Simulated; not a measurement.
# SiC/GaN/Mg: a contact from a semiconductor to a metal, part 5 of 6

Wanted: barrier heights, local density of states and T(E) for SiC/GaN/Mg. The semiconductor is SiC zinc blende(111), undoped, with its far face capped by hydrogen, and the metal is Mg hcp(0001), with GaN wurtzite(0001) between them (whole bilayers). After relaxation the nearest pair at the metal is Mg–Ga at 2.99 Å, at a slant. The common net has a side of 3.097 Å, which strains the semiconductor by +0.0 %, the layer between by -3.8 % and the metal by -2.9 %, against typed lattice constants near PBE's. The first steps treat the bulk crystals alone.

PBE DFT, plane waves, PAW files (the session's first sound run).

So far, transmission at the Fermi level (a spin, zone mean): step 5 (T(E) from the semiconductor into the metal, atomic planes …) 0.0117; step 6 (35 atoms, atomic planes in the barrier 8, gap between the …) 4.0e-4. Also channels of the lower lead: step 5 0.0278.

## Step 9: The first cell with another functional

This step: LDA DFT, plane waves, PAW files; ballistic transmission by layer matching between semi-infinite leads.

System of this step: SiC/GaN/Mg. The cell holds 31 atoms: 7 C, 7 Si, 2 N, 2 Ga, 12 Mg and 1 H. Cell: a = 3.097 Å, b = 3.097 Å, c = 67.272 Å, α = 90.0°, β = 90.0°, γ = 120.0°. Regions: left electrode, 14 atoms (7 C and 7 Si); barrier, 4 atoms (2 N and 2 Ga); right electrode, 12 atoms (12 Mg). Vacuum lies along c.

The first cell is run again with another functional of like gap, which tests the alignment more than the gap.

File input.yaml:

```yaml
crystal:
  lattice:
    - [3.097, 0.0, 0.0]
    - [-1.5485, 2.6820806755, 0.0]
    - [0.0, 0.0, 67.2723553846]
  atoms:
    - { symbol: C, position: [0.66666667, 0.33333333, 0.120406071] }
    - { symbol: Si, position: [0.0, 0.0, 0.1298023428] }
    - { symbol: C, position: [0.0, 0.0, 0.1579946528] }
    - { symbol: Si, position: [0.33333333, 0.66666667, 0.1673909246] }
    - { symbol: C, position: [0.33333333, 0.66666667, 0.1955832345] }
    - { symbol: Si, position: [0.66666667, 0.33333333, 0.2049795063] }
    - { symbol: C, position: [0.66666667, 0.33333333, 0.2331718163] }
    - { symbol: Si, position: [0.0, 0.0, 0.2425680881] }
    - { symbol: C, position: [0.0, 0.0, 0.2707603981] }
    - { symbol: Si, position: [0.33333333, 0.66666667, 0.2801566699] }
    - { symbol: C, position: [0.33333333, 0.66666667, 0.3083489798] }
    - { symbol: Si, position: [0.66666667, 0.33333333, 0.3177452516] }
    - { symbol: C, position: [0.66666667, 0.33333333, 0.3461929007] }
    - { symbol: Si, position: [0.0, 0.0, 0.3548908734] }
    - { symbol: "N", position: [0.0, 0.0, 0.3816138775] }
    - { symbol: Ga, position: [0.33333333, 0.66666667, 0.3929670975] }
    - { symbol: "N", position: [0.33333333, 0.66666667, 0.4214331481] }
    - { symbol: Ga, position: [0.0, 0.0, 0.433383593] }
    - { symbol: Mg, position: [0.33333333, 0.66666667, 0.4689973159] }
    - { symbol: Mg, position: [0.0, 0.0, 0.5077782444] }
    - { symbol: Mg, position: [0.33333333, 0.66666667, 0.5464089861] }
    - { symbol: Mg, position: [0.0, 0.0, 0.5852463622] }
    - { symbol: Mg, position: [0.33333333, 0.66666667, 0.6240837383] }
    - { symbol: Mg, position: [0.0, 0.0, 0.6629211143] }
    - { symbol: Mg, position: [0.33333333, 0.66666667, 0.7017584904] }
    - { symbol: Mg, position: [0.0, 0.0, 0.7405958665] }
    - { symbol: Mg, position: [0.33333333, 0.66666667, 0.7794332425] }
    - { symbol: Mg, position: [0.0, 0.0, 0.8182706186] }
    - { symbol: Mg, position: [0.33333333, 0.66666667, 0.8571079947] }
    - { symbol: Mg, position: [0.0, 0.0, 0.8959453707] }
    - { symbol: H, position: [0.66666667, 0.33333333, 0.1040546293] }
kpoints:
  mp_grid: { grid: [12, 12, 1] }
scf:
  occupations: { method: fermi_dirac, width: 0.1 }
  max_iter: 150
hamiltonian:
  xc: lda
efield:
  axis: 3
  dipole_correction: true
output:
  transmission:
    kmesh: [18, 18]
    e_range: [-2.5, 2.5]
    de: 0.05
    leads: [[5, 7], [24, 26]]
  dos: { projected: true, e_range: [-6, 5], de: 0.05 }
  write_potential: true
  write_density: true
  volumetric_format: npy
```

The run is started by

```sh
dft run input.yaml --threads 4 --pin off --max-ram 16384MiB --backend cpu --events-out ev --progress --plain --runs-dir out
```

Numbers of over 12 decimals in the logs are rounded to 6 here.

Log:

```text
[...]
Crystal: 31 atoms, lattice volume = 558.791 Å³
Basis set: ecut = 420 eV, 10857 PW (Γ)
Bands: 138, of which v1, the nominal top of the filled ones, is band 107 counted from 1 (106 counted from 0)
Symmetry: 6 space group operations
[...]
k-points: 19 of 144 (time reversal used)
[...]
SCF iter   1: F=—  HF=-36964.018800 eV  |F-HF|=—  |Δ(HF+E_count)|=         —  Δρ=7.84e-3  dr2=8.87e0  ethr=1.77e-3  p=-0.032 e·Å  D=-1.02e-2 V/Å  ΔV_dip=0.69 eV  dr2_dipole=6.39e0  V_vac-E_F(+/−)=3.88/3.25 eV  ⟨swp⟩=9.9  Hψ=12967  notcnv=0  defer=187
[...]
SCF iter  26: F=-36963.756387 eV  HF=-36963.756387 eV  |F-HF|=1.83e-8  |Δ(HF+E_count)|=   9.58e-9  Δρ=3.50e-7  dr2=8.93e-9  ethr=4.69e-11  p=-0.041 e·Å  D=-1.33e-2 V/Å  ΔV_dip=0.89 eV  dr2_dipole=9.93e-9  V_vac-E_F(+/−)=3.78/2.94 eV  ⟨swp⟩=17.3  Hψ=9803  notcnv=0
[...]
SCF 1 converged in 26 iterations: F = -36963.756387 eV  dr2 = 8.93e-9
[...]
transmission: 201 of 1998 steps passed
transmission: 402 of 1998 steps passed
[...]
transmission: 1998 of 1998 steps passed
[...]
SCF converged after 26 iterations
Free energy (F): -36963.756387 eV
[...]
Internal energy: -36963.547523 eV  (E = F + TS)
E sigma→0 (E₀):  -36963.651955 eV
Entropy (-TS):   -0.208863 eV (-6.738 meV/atom)
Fermi energy:    5.899172 eV
Dipole field:    D = -0.013337 V/Å  (p = -0.041184 e·Å, saw-weighted, corrected)
Work function:   Φ+ = 3.7869 eV (in doubt: plateau slope 3.2e-1 eV/Å)   Φ− = 2.9392 eV
[...]
--- Band table (eV; the first three rows and the last of 19) ---
  k-point 0: bands = [... 103 lower, 4.2424, 4.2424, 4.5038, 4.5038, 5.0007, 5.8038, 6.6226, 7.3620, ... 27 higher]
  k-point 1: bands = [... 103 lower, 4.0660, 4.1643, 4.2627, 4.4271, 5.1430, 5.9538, 6.7860, 7.5601, ... 27 higher]
  k-point 2: bands = [... 103 lower, 3.9131, 4.0283, 4.1996, 4.6369, 5.5373, 6.3563, 7.2030, 8.0065, ... 27 higher]
  k-point 18: bands = [... 103 lower, 5.7681, 5.8400, 5.9116, 5.9546, 6.1073, 6.1128, 6.1379, 6.4052, ... 27 higher]
--- Transmission ---
  basis      : 73 plane waves across, 54 finite elements along
  points     : 37, standing for a mesh of 18 x 18
[...]
channels       : 2.777778e-2 a spin
[...]
slowest decay  : 0.0639 /Å at (0.4444, 0.0556)
[...]
channels       : 8.734568e-1 a spin
[...]
slowest decay  : 0.0089 /Å at (0.1667, 0.1667)
  junction   : crystal 0 to crystal 1, 16.95 to 43.99 Å
    transmission   : 1.235522e-2 a spin
[...]
```

The job ended after 3.2 min (4 threads of Arm Neoverse V2, shared host; peak memory 2.8 GiB).

Numbers from this step:

| Quantity | Value |
| --- | --- |
| free energy | -36963.7564 eV |
| Fermi energy | 5.899 eV |
| transmission at the Fermi level (a spin, zone mean) | 0.01236 |
| potential step in the lower lead | 124.3 meV |
| potential step in the upper lead | 12.4 meV |

One spin. Table of transmission, zone mean by energy, zero at the Fermi level:

| energy (eV) | transmission, zone mean |
| --- | --- |
| -2.400 | 0.0465 |
| -2.200 | 0.0282 |
| -2.000 | 0.0134 |
| -1.800 | 0.00704 |
| -1.600 | 6.5e-4 |
| -1.400 | 0 |
| -1.200 | 0 |
| -1.000 | 0 |
| -0.800 | 0 |
| -0.600 | 0 |
| -0.400 | 0 |
| -0.200 | 0 |
| 0.000 | 0.0124 |
| 0.200 | 0.0210 |
| 0.400 | 0.0300 |
| 0.600 | 0.0468 |
| 0.800 | 0.0442 |
| 1.000 | 0.0649 |
| 1.200 | 0.0776 |
| 1.400 | 0.0936 |
| 1.600 | 0.116 |
| 1.800 | 0.163 |
| 2.000 | 0.165 |
| 2.050 | 0.177 |
| 2.200 | 0.158 |
| 2.400 | 0.242 |

One spin. Open channels, zone mean against energy, zero at the Fermi level:

| energy (eV) | lower lead | upper lead |
| --- | --- | --- |
| -2.50 | 0.972 | 0.818 |
| -2.35 | 0.769 | 0.873 |
| -2.25 | 0.676 | 0.873 |
| -2.10 | 0.528 | 0.910 |
| -1.95 | 0.435 | 0.929 |
| -1.80 | 0.287 | 0.944 |
| -1.70 | 0.157 | 0.926 |
| -1.55 | 0.0648 | 0.929 |
| -1.40 | 0 | 0.985 |
| -1.30 | 0 | 1.00 |
| -1.15 | 0 | 1.04 |
| -1.00 | 0 | 1.04 |
| -0.90 | 0 | 0.966 |
| -0.75 | 0 | 0.985 |
| -0.60 | 0 | 0.929 |
| -0.45 | 0 | 0.787 |
| -0.35 | 0 | 0.836 |
| -0.20 | 0 | 0.892 |
| -0.05 | 0.00926 | 0.873 |
| 0.00 | 0.0278 | 0.873 |
| 0.05 | 0.0278 | 0.855 |
| 0.20 | 0.0648 | 0.948 |
| 0.35 | 0.120 | 0.991 |
| 0.45 | 0.139 | 0.972 |
| 0.60 | 0.176 | 1.08 |
| 0.75 | 0.213 | 1.32 |
| 0.90 | 0.231 | 1.27 |
| 1.00 | 0.306 | 1.27 |
| 1.15 | 0.343 | 1.21 |
| 1.30 | 0.343 | 1.25 |
| 1.40 | 0.361 | 1.32 |
| 1.55 | 0.472 | 1.32 |
| 1.70 | 0.528 | 1.29 |
| 1.80 | 0.602 | 1.30 |
| 1.95 | 0.602 | 1.28 |
| 2.10 | 0.639 | 1.32 |
| 2.25 | 0.769 | 1.45 |
| 2.35 | 0.843 | 1.48 |
| 2.50 | 0.898 | 1.48 |

Transmission over k1 and k2. At 0.0000 eV from the Fermi level.

Ten even steps from '_' (0.000) to '@' (0.490):
```
__@@______________@@________________
____________________________________
____________________________________
____________________________________
____________________________________
____________________________________
____________________________________
____________________________________
##@@______________________________@@
____________________________________
____________________________________
____________________________________
____________________________________
____________________________________
____________________________________
____________________________________
__________________@@______________@@
##________________##________________
```
Columns: k1 (b1) from -0.5 to 0.444; rows upwards: k2 (b2) from -0.5 to 0.444.

Projected DOS an atom over height of the atomic layer and energy from the Fermi level. Layers: H C Si C Si C Si C Si C Si C Si C Si N Ga N Ga Mg Mg Mg Mg Mg Mg Mg Mg Mg Mg Mg Mg; projections on atoms miss part of the total, and the computed bands can run out at the top of the range; a column is the mean of 2 neighbouring layers, the last of those left over.

Ten even steps from '_' (0.000 states/eV) to '@' (0.639 states/eV), each cell a mean:
```
::++----------==++--____________
::================::____________
::++======++++++++::____________
::==++++++==++==++::__________..
::::::::----======--............
..::::::::::::==----............
__......::::::--::::............
____..............::..........::
__________........--::::::::::::
________________..--::::::::..::
__________________::::::........
__________________::..::::::::::
__________________--::::------==
::::::::..______::==--==========
--==++++==--..__++==============
==######****==::##==============
++@@%%##%%%%**==##==============
==@@##%%%%%%@@##**------------==
++@@%%%%%%##%%@@##--========----
++##%%##%%%%%%%%%%--------------
++++**++**####%%##------------::
**++++++****##%%==..::::::::::..
```
Columns: height of the atomic layer (Å) from 7.55 to 60.3 (not evenly spaced); rows upwards: energy from the Fermi level (eV) from -6 to 5.

The semiconductor's channels close between -1.50 and -0.15 eV. In the worse lead the potential repeats within 124 meV, which the program flags as too much for a lead, so a field runs through the lead, as a polar stacking gives, or the lead is short. At one or more of this run's solves the program warned of density in the dipole ramp over its bound, where dipole, forces and levels can be off.

## Step 10: A repeat with changed settings: scf.lower_state_search = "off" and basis.ecutrho_ratio = 12

This step: PBE DFT, plane waves, PAW files; ballistic transmission by layer matching between semi-infinite leads; changed: scf.lower_state_search = "off", basis.ecutrho_ratio = 12.

This run repeats an earlier one, its twin (the mis run, 4 atomic planes between the electrodes), with two settings changed (scf.lower_state_search, basis.ecutrho_ratio; files written aside). It is meant to test how the run responds and whether the cutoff of the density is converged. Where the input is shown as a difference, that is against the step before, not the twin.

input.yaml, as its differences from that of step 9:

```diff
@@ -42,4 +42,5 @@
   max_iter: 150
+  lower_state_search: "off"
 hamiltonian:
-  xc: lda
+  xc: pbe
 efield:
@@ -57 +58,3 @@
   volumetric_format: npy
+basis:
+  ecutrho_ratio: 12
```

Log:

```text
[...]
Crystal: 31 atoms, lattice volume = 558.791 Å³
Basis set: ecut = 420 eV, 10857 PW (Γ)
Bands: 138, of which v1, the nominal top of the filled ones, is band 107 counted from 1 (106 counted from 0)
Symmetry: 6 space group operations
[...]
k-points: 19 of 144 (time reversal used)
[...]
SCF iter   1: F=—  HF=-37647.073988 eV  |F-HF|=—  |Δ(HF+E_count)|=         —  Δρ=3.52e-3  dr2=1.13e1  ethr=1.77e-3  p=-0.032 e·Å  D=-1.02e-2 V/Å  ΔV_dip=0.69 eV  dr2_dipole=8.55e0  V_vac-E_F(+/−)=3.71/3.06 eV  ⟨swp⟩=10.1  Hψ=13639  notcnv=0  defer=197
[...]
SCF iter  20: F=-37646.876337 eV  HF=-37646.876337 eV  |F-HF|=1.10e-8  |Δ(HF+E_count)|=   1.10e-8  Δρ=7.63e-7  dr2=1.12e-8  ethr=4.69e-11  p=-0.044 e·Å  D=-1.44e-2 V/Å  ΔV_dip=0.97 eV  dr2_dipole=2.22e-9  V_vac-E_F(+/−)=3.67/2.74 eV  ⟨swp⟩=17.5  Hψ=10293  notcnv=0
[...]
SCF 1 converged in 20 iterations: F = -37646.876337 eV  dr2 = 1.12e-8
[...]
transmission: 201 of 1998 steps passed
transmission: 402 of 1998 steps passed
[...]
transmission: 1998 of 1998 steps passed
[...]
SCF converged after 20 iterations
Free energy (F): -37646.876337 eV
[...]
Internal energy: -37646.669902 eV  (E = F + TS)
E sigma→0 (E₀):  -37646.773119 eV
Entropy (-TS):   -0.206435 eV (-6.659 meV/atom)
Fermi energy:    6.127422 eV
Dipole field:    D = -0.014427 V/Å  (p = -0.044552 e·Å, saw-weighted, corrected)
Work function:   Φ+ = 3.6755 eV (in doubt: plateau slope 2.4e-1 eV/Å)   Φ− = 2.7382 eV
[...]
--- Band table (eV; the first three rows and the last of 19) ---
  k-point 0: bands = [... 103 lower, 4.4295, 4.4295, 4.6994, 4.6994, 5.2364, 6.0396, 6.8579, 7.5938, ... 27 higher]
  k-point 1: bands = [... 103 lower, 4.2564, 4.3525, 4.4644, 4.6212, 5.3801, 6.1912, 7.0239, 7.7942, ... 27 higher]
  k-point 2: bands = [... 103 lower, 4.1031, 4.2487, 4.3920, 4.8435, 5.7767, 6.5960, 7.4438, 8.2452, ... 27 higher]
  k-point 18: bands = [... 103 lower, 6.0029, 6.0330, 6.1418, 6.1839, 6.3010, 6.3351, 6.3582, 6.6283, ... 27 higher]
--- Transmission ---
  basis      : 73 plane waves across, 54 finite elements along
  points     : 37, standing for a mesh of 18 x 18
[...]
channels       : 2.777778e-2 a spin
[...]
slowest decay  : 0.0625 /Å at (0.4444, 0.0556)
[...]
channels       : 8.734568e-1 a spin
[...]
slowest decay  : 0.0156 /Å at (0.1667, 0.1667)
  junction   : crystal 0 to crystal 1, 16.95 to 43.99 Å
    transmission   : 1.167016e-2 a spin
[...]
```

Wall time 2.9 min (4 threads); peak memory 3.5 GiB; 11 min of CPU time.

Numbers from this step:

| Quantity | Value |
| --- | --- |
| free energy | -37646.8763 eV |
| Fermi energy | 6.127 eV |
| transmission at the Fermi level (a spin, zone mean) | 0.01167 |
| potential step in the lower lead | 125.2 meV |
| potential step in the upper lead | 12.5 meV |

One spin. The transmission, zone mean by energy, zero at the Fermi level:

energy (eV), transmission, zone mean and a bar:
```
   -2.400      0.049 #######
   -2.200      0.027 ####
   -2.000      0.018 ##
   -1.800      0.006 #
   -1.600      0.000 
   -1.400      0.000 
   -1.200      0.000 
   -1.000      0.000 
   -0.800      0.000 
   -0.600      0.000 
   -0.400      0.000 
   -0.200      0.000 
    0.000      0.012 ##
    0.200      0.020 ###
    0.400      0.028 ####
    0.600      0.044 ######
    0.800      0.041 ######
    1.000      0.062 ########
    1.200      0.075 ##########
    1.400      0.088 ############
    1.600      0.104 ##############
    1.800      0.142 ###################
    2.000      0.161 ######################
    2.100      0.176 ########################
    2.200      0.149 ####################
    2.400      0.221 ##############################
```

(Continued in part 6 of 6.)

[Logs are printed without paths, hosts, clocks, repeated set-up lines and the standing remarks that a program may print on its own settings, such as how far it seeks lower states.]

[Hosts, paths, dates, database ids (printed as entryN), source tags and the programs' standing remarks are cut or masked in the printed files.]
